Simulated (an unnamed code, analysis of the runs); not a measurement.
# Scatterers in a linear Cu chain, part 2 of 3

Which defect blocks the current most, and in which spin?

unnamed code; DFT LDA, plane waves, PAW; relaxation of a chain's period (the session's first sound run).

So far, conductance of the junction (G₀): step 5 (transmission, k-mesh 1×1×4, spin collinear) 0.748. Also absolute moment (μB): step 4 (relaxing the junction, k-mesh 1×1×2, spin collinear) 0.856; step 5 0.880.

**6. Conductance and thermopower from T(E)**

This step: Landauer integrals over the computed T(E), interpolated linearly between its energies (analysis of the runs above).

Conductance and thermopower are moments of T(E) over the thermal window; sliding the window along E stands for a gate that leaves T(E) rigid.

This step gave:

```
conductance at 300 K, interpolated from T(E) : 0.7519 G₀
thermopower at 300 K                         : -0.1841 μV/K
Lorenz number over L0                        : 1.058
spin polarisation of the transmission        : -7.706 %
```

T(E) held rigid; rough near sharp steps of T(E). Table of conductance at 300 K by shift of the leads' level:

| shift of the leads' level (eV) | conductance at 300 K (G₀) |
| --- | --- |
| -1.65 | 1.02 |
| -1.55 | 1.03 |
| -1.40 | 0.936 |
| -1.30 | 0.703 |
| -1.20 | 0.338 |
| -1.10 | 0.248 |
| -0.95 | 0.477 |
| -0.85 | 0.653 |
| -0.75 | 0.775 |
| -0.65 | 0.849 |
| -0.50 | 0.884 |
| -0.40 | 0.878 |
| -0.30 | 0.869 |
| -0.15 | 0.875 |
| -0.05 | 0.780 |
| 0.05 | 0.767 |
| 0.15 | 0.757 |
| 0.30 | 0.658 |
| 0.40 | 0.446 |
| 0.50 | 0.248 |
| 0.65 | 0.546 |
| 0.75 | 0.852 |
| 0.85 | 0.963 |
| 0.95 | 0.990 |
| 1.10 | 0.999 |
| 1.20 | 0.999 |
| 1.30 | 0.999 |
| 1.40 | 0.999 |
| 1.55 | 0.999 |
| 1.65 | 0.998 |

T(E) held rigid; rough near sharp steps of T(E). Thermopower at 300 K against shift of the leads' level:

| shift of the leads' level (eV) | thermopower at 300 K (μV/K) |
| --- | --- |
| -1.65 | -2.97 |
| -1.55 | 1.49 |
| -1.40 | 10.6 |
| -1.30 | 35.9 |
| -1.20 | 52.4 |
| -1.10 | -11.1 |
| -0.95 | -29.3 |
| -0.85 | -16.8 |
| -0.75 | -9.18 |
| -0.65 | -4.46 |
| -0.50 | -0.143 |
| -0.40 | 0.747 |
| -0.30 | 0.437 |
| -0.15 | 0.836 |
| -0.05 | 11.3 |
| 0.05 | -1.28 |
| 0.15 | 3.10 |
| 0.30 | 13.8 |
| 0.40 | 45.5 |
| 0.50 | 8.87 |
| 0.65 | -45.4 |
| 0.75 | -17.4 |
| 0.85 | -4.22 |
| 0.95 | -1.02 |
| 1.10 | -0.138 |
| 1.20 | -0.0253 |
| 1.30 | 0.0105 |
| 1.40 | 0.0218 |
| 1.55 | 0.0251 |
| 1.65 | 0.0248 |

The two levels move by half the bias each and T(E) is held rigid. Table of current from the zero-bias T(E) by bias:

| bias (V) | current from the zero-bias T(E) (μA) |
| --- | --- |
| 0.000 | 0 |
| 0.100 | 5.88 |
| 0.200 | 12.0 |
| 0.300 | 18.4 |
| 0.400 | 24.6 |
| 0.500 | 30.8 |
| 0.600 | 36.8 |
| 0.700 | 42.6 |
| 0.800 | 48.0 |
| 0.900 | 52.8 |
| 1.000 | 57.3 |
| 1.100 | 61.7 |
| 1.200 | 66.4 |
| 1.300 | 71.5 |
| 1.400 | 77.2 |
| 1.500 | 83.4 |
| 1.600 | 89.7 |
| 1.700 | 96.1 |
| 1.800 | 102 |
| 1.900 | 108 |
| 2.000 | 114 |

By hand, Mott's formula: S = −(π²k²T/3e) d ln T/dE, and π²k²T/3e = 7.33 μV/K × eV at 300 K. The computed T is 1.83 at -0.075 eV and 1.55 at +0.065 eV (both spins added), so d ln T/dE ≈ -1.18 per eV and S ≈ 8.67 μV/K, against -0.184 from the integrals.

The thermopower is -0.184 μV/K. The Lorenz ratio is 1.06, where the Wiedemann-Franz law gives 1. Moving the level by up to 0.1 eV either way gives -1.3 to 11 μV/K.

**7. Relaxation of the scattering region, k-mesh 1×1×3, spin none**

This step: DFT LDA, plane waves, PAW; relaxation of a junction in a chain, ends held (unnamed code).

System of this step: linear Cu chain, one Cu replaced by As. The cell holds 13 atoms: 12 Cu and 1 As. Its edges and angles: a = 7.500 Å, b = 7.500 Å, c = 28.559 Å, α = 90.0°, β = 90.0°, γ = 90.0°. Regions: held atoms, 7 atoms (7 Cu); free atoms, 6 atoms (5 Cu and 1 As). Vacuum lies along a and b. The structure's axis is c.

input.yaml reads:

```yaml
crystal:
  lattice:
    - [7.5, 0.0, 0.0]
    - [0.0, 7.5, 0.0]
    - [0.0, 0.0, 28.5585091194]
  atoms:
    - { symbol: Cu, position: [0.5, 0.5, 0.0] }
    - { symbol: Cu, position: [0.5, 0.5, 0.077553362] }
    - { symbol: Cu, position: [0.5, 0.5, 0.155106724] }
    - { symbol: Cu, position: [0.5, 0.5, 0.232660086] }
    - { symbol: Cu, position: [0.5, 0.5, 0.310213448] }
    - { symbol: Cu, position: [0.5, 0.5, 0.38776681] }
    - { symbol: As, position: [0.5, 0.5, 0.461223319] }
    - { symbol: Cu, position: [0.5, 0.5, 0.534679828] }
    - { symbol: Cu, position: [0.5, 0.5, 0.61223319] }
    - { symbol: Cu, position: [0.5, 0.5, 0.689786552] }
    - { symbol: Cu, position: [0.5, 0.5, 0.767339914] }
    - { symbol: Cu, position: [0.5, 0.5, 0.844893276] }
    - { symbol: Cu, position: [0.5, 0.5, 0.922446638] }
kpoints:
  mp_grid: { grid: [1, 1, 3] }
scf:
  occupations: { method: fermi_dirac, width: 0.05 }
hamiltonian:
  xc: lda
relax:
  constraints: [{ sites: [0, 1, 2, 3, 10, 11, 12] }]
  f_tol: 0.03
  max_steps: 40
```

Launch:

```
> dft run input.yaml --threads 4 --pin off --max-ram 8192MiB --backend cpu --events-out ev --progress --plain --runs-dir out
```

Wall time 41 s (4 threads of Arm Neoverse V2, shared host); peak memory 2.1 GiB.

Step by step:

| step | energy less that of the first step (eV) | largest force component (eV/Å) |
| --- | --- | --- |
| 1 | 0.0000 | 0.7118 |
| 2 | -0.0230 | 0.2655 |
| 3 | -0.0268 | 0.0217 |
| 4 | -0.0268 | 0.0219 |

The atoms that moved most (Å):

| atom | dx | dy | dz | length |
| --- | --- | --- | --- | --- |
| Cu8 | 0.000 | 0.000 | 0.048 | 0.048 |
| Cu6 | 0.000 | 0.000 | -0.030 | 0.030 |
| Cu9 | 0.000 | 0.000 | 0.026 | 0.026 |
| Cu10 | 0.000 | 0.000 | 0.019 | 0.019 |
| As7 | 0.000 | 0.000 | 0.009 | 0.009 |
| Cu5 | 0.000 | 0.000 | -0.008 | 0.008 |

Numbers from this step:

```
energy at zero smearing : -83409.7276 eV
```

The largest force component on a free atom ends at 0.022 eV/Å, under the limit of 0.03. As ends nearest to Cu at 2.14 Å and Cu at 2.14 Å.

**8. Transmission between the leads, k-mesh 1×1×5, spin none**

This step: DFT LDA, plane waves, PAW; transmission of a junction in a chain (unnamed code).

The transmission is computed for this geometry, without spin, unlike the transmission run before.

input.yaml reads:

```yaml
crystal:
  lattice:
    - [7.5, 0.0, 0.0]
    - [0.0, 7.5, 0.0]
    - [0.0, 0.0, 28.5585091194]
  atoms:
    - { symbol: Cu, position: [0.5, 0.5, 0.0] }
    - { symbol: Cu, position: [0.5, 0.5, 0.077553362] }
    - { symbol: Cu, position: [0.5, 0.5, 0.155106724] }
    - { symbol: Cu, position: [0.5, 0.5, 0.232660086] }
    - { symbol: Cu, position: [0.5, 0.5, 0.3099338291] }
    - { symbol: Cu, position: [0.5, 0.5, 0.386727431] }
    - { symbol: As, position: [0.5, 0.5, 0.4615430974] }
    - { symbol: Cu, position: [0.5, 0.5, 0.5363603111] }
    - { symbol: Cu, position: [0.5, 0.5, 0.613156922] }
    - { symbol: Cu, position: [0.5, 0.5, 0.6904502344] }
    - { symbol: Cu, position: [0.5, 0.5, 0.767339914] }
    - { symbol: Cu, position: [0.5, 0.5, 0.844893276] }
    - { symbol: Cu, position: [0.5, 0.5, 0.922446638] }
kpoints:
  mp_grid: { grid: [1, 1, 5] }
scf:
  occupations: { method: fermi_dirac, width: 0.05 }
hamiltonian:
  xc: lda
output:
  transmission:
    e_range: [-2, 2]
    de: 0.035
    kmesh: [1, 1]
    reduced_basis: true
    leads: [[12, 0]]
  dos: { projected: true, e_range: [-4, 3] }
  write_potential: true
  write_density: true
  volumetric_format: npy
```

The job ended after 69 s (4 threads; peak memory 3.1 GiB).

This step gave:

| Property | Result |
| --- | --- |
| energy at zero smearing | -83409.7338 eV |
| transmission at the energy nearest the Fermi level, one spin | 0.6958 |
| step of the lead's Hamiltonian | 16.9 meV |
| conductance of the junction | 0.6997 G₀ |

Table of transmission, one spin by energy, zero at the Fermi level:

| energy (eV) | transmission, one spin |
| --- | --- |
| -2.000 | 0.314 |
| -1.965 | 0.740 |
| -1.790 | 0.396 |
| -1.720 | 0.773 |
| -1.615 | 0.135 |
| -1.405 | 0.218 |
| -1.265 | 1.11 |
| -1.195 | 1.18 |
| -0.985 | 0.753 |
| -0.810 | 0.624 |
| -0.600 | 0.742 |
| -0.390 | 0.856 |
| -0.285 | 0.873 |
| -0.215 | 0.865 |
| -0.005 | 0.696 |
| 0.205 | 0.625 |
| 0.415 | 0.560 |
| 0.590 | 0.520 |
| 0.800 | 0.486 |
| 1.010 | 0.464 |
| 1.185 | 0.450 |
| 1.395 | 0.434 |
| 1.605 | 0.417 |
| 1.815 | 0.396 |

Open channels of the lead, one spin against energy, zero at the Fermi level:

energy (eV), open channels of the lead, one spin and a bar from the least value:
```
    -2.00       1.00 
    -1.90       3.00 ############
    -1.79       3.00 ############
    -1.69       3.00 ############
    -1.58       3.00 ############
    -1.48       3.00 ############
    -1.37       3.00 ############
    -1.23       3.00 ############
    -1.12       4.00 ##################
    -1.02       4.00 ##################
    -0.92       6.00 ##############################
    -0.81       6.00 ##############################
    -0.70       6.00 ##############################
    -0.60       6.00 ##############################
    -0.49       4.00 ##################
    -0.39       4.00 ##################
    -0.28       4.00 ##################
    -0.18       4.00 ##################
    -0.07       3.00 ############
    -0.01       1.00 
     0.07       1.00 
     0.17       1.00 
     0.28       1.00 
     0.38       1.00 
     0.48       1.00 
     0.59       1.00 
     0.69       1.00 
     0.80       1.00 
     0.91       1.00 
     1.01       1.00 
     1.11       1.00 
     1.22       1.00 
     1.36       1.00 
     1.47       1.00 
     1.57       1.00 
     1.68       1.00 
     1.78       1.00 
     1.89       1.00 
     1.99       1.00
```

Projected DOS an atom over height of the atomic layer and energy from the Fermi level. Layers: Cu Cu Cu Cu Cu Cu As Cu Cu Cu Cu Cu Cu (hydrogen named only where alone); broadened by a Gaussian of 0.15 eV, since few k-points sample the long cell.

Values in states/eV, 22 rows by 13 columns, each cell a mean:
```
 0.1  0.0  0.1  0.1  0.0  0.1  0.1  0.1  0.0  0.1  0.1  0.0  0.1
 0.4  0.0  0.4  0.4  0.1  0.2  0.2  0.2  0.1  0.4  0.4  0.0  0.4
 0.4  0.0  0.4  0.3  0.0  0.2  0.2  0.2  0.0  0.3  0.4  0.0  0.4
 0.1  0.1  0.1  0.2  0.1  0.1  0.1  0.1  0.1  0.2  0.1  0.1  0.1
 0.3  0.5  0.1  0.5  0.2  0.3  0.9  0.3  0.2  0.5  0.1  0.5  0.3
 1.1  1.1  0.7  0.8  0.6  0.8  5.4  0.8  0.6  0.8  0.7  1.1  1.1
 3.5  3.5  3.4  1.7  1.0  0.7  4.8  0.7  1.0  1.7  3.3  3.5  3.4
 5.1  5.0  7.4  3.5  1.7  0.4  1.1  0.4  1.7  3.5  7.2  5.0  5.1
 9.0  6.9  9.8  6.5  4.2  0.4  0.6  0.4  4.2  6.4  9.6  6.9  9.0
 7.8  9.4  5.9  9.6 10.2  0.6  0.6  0.6 10.2  9.3  6.0  9.4  7.9
 5.1  5.5  4.4  7.9 10.3  0.7  0.6  0.7 10.3  8.0  4.4  5.6  5.0
 2.7  2.3  3.3  2.4  4.5  0.9  0.5  1.0  4.7  2.5  3.4  2.4  2.7
 2.2  2.8  1.8  1.8  2.8  3.4  0.8  3.5  2.8  1.6  1.7  2.8  2.2
 3.1  2.7  2.6  4.0  2.9 10.4  0.8 10.5  2.8  3.8  2.5  2.6  3.1
 1.6  1.6  1.8  2.4  1.4  6.4  0.3  6.3  1.4  2.8  2.1  1.7  1.6
 0.4  0.6  0.3  0.6  0.5  1.9  0.2  1.8  0.5  0.7  0.4  0.6  0.4
 0.3  0.4  0.3  0.4  1.1  4.7  0.3  4.7  1.1  0.4  0.3  0.4  0.3
 0.4  0.4  0.4  0.4  1.0  5.5  1.2  5.5  1.0  0.4  0.3  0.4  0.4
 0.5  0.4  0.4  0.5  0.7  2.9  1.0  2.9  0.7  0.5  0.4  0.4  0.5
 0.7  0.6  0.6  0.7  0.6  0.5  0.2  0.5  0.6  0.7  0.6  0.6  0.7
 0.7  0.8  0.8  0.9  0.7  0.3  0.1  0.3  0.7  0.9  0.9  0.8  0.7
 0.3  0.3  0.3  0.4  0.3  0.1  0.0  0.1  0.4  0.5  0.4  0.4  0.3
```
Columns: height of the atomic layer (Å) from 0 to 26.3; rows upwards: energy from the Fermi level (eV) from -3.98 to 1.47.

The conductance is 0.700 G₀, with 1 channel a spin open in the lead. The lead's Hamiltonian steps by 16.9 meV, which the program lets pass, though it counts in the error estimate.

**9. Landauer integrals**

This step: Landauer integrals over the computed T(E), interpolated linearly between its energies (analysis of the runs above).

Numbers from this step:

* conductance at 300 K, interpolated from T(E): 0.6998 G₀
* thermopower at 300 K: 5.854 μV/K
* Lorenz number over L0: 1.023

T(E) held rigid; rough near sharp steps of T(E). Conductance at 300 K against shift of the leads' level:

| shift of the leads' level (eV) | conductance at 300 K (G₀) |
| --- | --- |
| -1.6 | 0.151 |
| -1.4 | 0.248 |
| -1.2 | 0.933 |
| -1.0 | 0.782 |
| -0.8 | 0.634 |
| -0.6 | 0.741 |
| -0.4 | 0.850 |
| -0.2 | 0.854 |
| 0.0 | 0.700 |
| 0.2 | 0.627 |
| 0.4 | 0.565 |
| 0.6 | 0.518 |
| 0.8 | 0.487 |
| 1.0 | 0.465 |
| 1.2 | 0.449 |
| 1.4 | 0.434 |
| 1.6 | 0.417 |

T(E) held rigid; rough near sharp steps of T(E). Table of thermopower at 300 K by shift of the leads' level:

| shift of the leads' level (eV) | thermopower at 300 K (μV/K) |
| --- | --- |
| -1.6 | 29.1 |
| -1.4 | -52.2 |
| -1.2 | -19.2 |
| -1.0 | 13.6 |
| -0.8 | -0.695 |
| -0.6 | -6.99 |
| -0.4 | -2.71 |
| -0.2 | 3.20 |
| 0.0 | 5.85 |
| 0.2 | 3.93 |
| 0.4 | 3.54 |
| 0.6 | 2.72 |
| 0.8 | 1.92 |
| 1.0 | 1.41 |
| 1.2 | 1.24 |
| 1.4 | 1.35 |
| 1.6 | 1.60 |

The two levels move by half the bias each and T(E) is held rigid. The current from the zero-bias T(E) by bias:

| bias (V) | current from the zero-bias T(E) (μA) |
| --- | --- |
| 0.000 | 0 |
| 0.100 | 5.44 |
| 0.200 | 11.0 |
| 0.300 | 16.6 |
| 0.400 | 22.4 |
| 0.500 | 28.1 |
| 0.600 | 33.8 |
| 0.700 | 39.4 |
| 0.800 | 45.0 |
| 0.900 | 50.4 |
| 1.000 | 55.7 |
| 1.100 | 60.8 |
| 1.200 | 65.8 |
| 1.300 | 70.6 |
| 1.400 | 75.2 |
| 1.500 | 79.7 |
| 1.600 | 84.0 |
| 1.700 | 88.4 |
| 1.800 | 92.7 |
| 1.900 | 97.2 |
| 2.000 | 102 |

The thermopower is 5.85 μV/K. The Lorenz ratio is 1.02, where the Wiedemann-Franz law gives 1. Moving the level by up to 0.1 eV either way gives 3.9 to 8.8 μV/K.

**10. Relaxing the junction, k-mesh 1×1×2, spin none**

This step: DFT LDA, plane waves, PAW; relaxation of a junction in a chain, ends held (unnamed code).

System of this step: linear Cu chain, two Cu replaced by Cs, 2 periods apart. The cell holds 13 atoms: 11 Cu and 2 Cs. Cell: a = 7.500 Å, b = 7.500 Å, c = 32.825 Å, α = 90.0°, β = 90.0°, γ = 90.0°. Regions: held atoms, 8 atoms (8 Cu); free atoms, 5 atoms (3 Cu and 2 Cs). Vacuum lies along a and b. The structure's axis is c.

5 atoms at the defect are free to relax, while 8 stay where the perfect chain has them, so that the ends still repeat as a lead.

input.yaml reads:

```yaml
crystal:
  lattice:
    - [7.5, 0.0, 0.0]
    - [0.0, 7.5, 0.0]
    - [0.0, 0.0, 32.8245091194]
  atoms:
    - { symbol: Cu, position: [0.5, 0.5, 0.0] }
    - { symbol: Cu, position: [0.5, 0.5, 0.067474227] }
    - { symbol: Cu, position: [0.5, 0.5, 0.134948455] }
    - { symbol: Cu, position: [0.5, 0.5, 0.202422682] }
    - { symbol: Cu, position: [0.5, 0.5, 0.26989691] }
    - { symbol: Cs, position: [0.5, 0.5, 0.368079898] }
    - { symbol: Cu, position: [0.5, 0.5, 0.466262886] }
    - { symbol: Cs, position: [0.5, 0.5, 0.564445875] }
    - { symbol: Cu, position: [0.5, 0.5, 0.662628863] }
    - { symbol: Cu, position: [0.5, 0.5, 0.73010309] }
    - { symbol: Cu, position: [0.5, 0.5, 0.797577318] }
    - { symbol: Cu, position: [0.5, 0.5, 0.865051545] }
    - { symbol: Cu, position: [0.5, 0.5, 0.932525773] }
kpoints:
  mp_grid: { grid: [1, 1, 2] }
scf:
  occupations: { method: fermi_dirac, width: 0.05 }
hamiltonian:
  xc: lda
relax:
  constraints: [{ sites: [0, 1, 2, 3, 9, 10, 11, 12] }]
  f_tol: 0.03
  max_steps: 40
```

The job ended after 28 s (4 threads; peak memory 2.5 GiB).

The steps of the relaxation:

| step | energy less that of the first step (eV) | largest force component (eV/Å) |
| --- | --- | --- |
| 1 | 0.0000 | 0.1986 |
| 2 | -0.0058 | 0.1384 |
| 3 | -0.0142 | 0.0077 |
| 4 | -0.0142 | 0.0076 |

The run keeps the 16 symmetry operations that it works with, so distortions that break them were not tested.

The atoms that moved most (Å):

| atom | dx | dy | dz | length |
| --- | --- | --- | --- | --- |
| Cs6 | 0.000 | 0.000 | -0.077 | 0.077 |
| Cs8 | 0.000 | 0.000 | 0.077 | 0.077 |
| Cu9 | 0.000 | 0.000 | -0.021 | 0.021 |
| Cu5 | 0.000 | 0.000 | 0.021 | 0.021 |

Final coordinates:

```cif
data_structure
_symmetry_space_group_name_H-M 'P 1'
_symmetry_Int_Tables_number 1
_cell_length_a 7.5000
_cell_length_b 7.5000
_cell_length_c 32.8245
_cell_angle_alpha 90.000
_cell_angle_beta 90.000
_cell_angle_gamma 90.000
_cell_volume 1846.38
loop_
_atom_site_label
_atom_site_type_symbol
_atom_site_fract_x
_atom_site_fract_y
_atom_site_fract_z
_atom_site_occupancy
Cu1 Cu 0.50000 0.50000 0.00000 1
Cu2 Cu 0.50000 0.50000 0.06747 1
Cu3 Cu 0.50000 0.50000 0.13495 1
Cu4 Cu 0.50000 0.50000 0.20242 1
Cu5 Cu 0.50000 0.50000 0.27052 1
Cs6 Cs 0.50000 0.50000 0.36573 1
Cu7 Cu 0.50000 0.50000 0.46626 1
Cs8 Cs 0.50000 0.50000 0.56680 1
Cu9 Cu 0.50000 0.50000 0.66200 1
Cu10 Cu 0.50000 0.50000 0.73010 1
Cu11 Cu 0.50000 0.50000 0.79758 1
Cu12 Cu 0.50000 0.50000 0.86505 1
Cu13 Cu 0.50000 0.50000 0.93253 1
```

Numbers from this step:

```
energy at zero smearing : -83094.6881 eV
```

The largest force component on a free atom ends at 0.008 eV/Å, under the limit of 0.03. The first Cs ends nearest to Cu at 3.12 Å and Cu at 3.30 Å.

[end of part 2 of 3]

[Logs are printed without paths, hosts, clocks, repeated set-up lines and the standing remarks that a program may print on its own settings, such as how far it seeks lower states.]

[Hosts, paths, dates, database ids (printed as entryN), source tags and the programs' standing remarks are cut or masked in the printed files.]
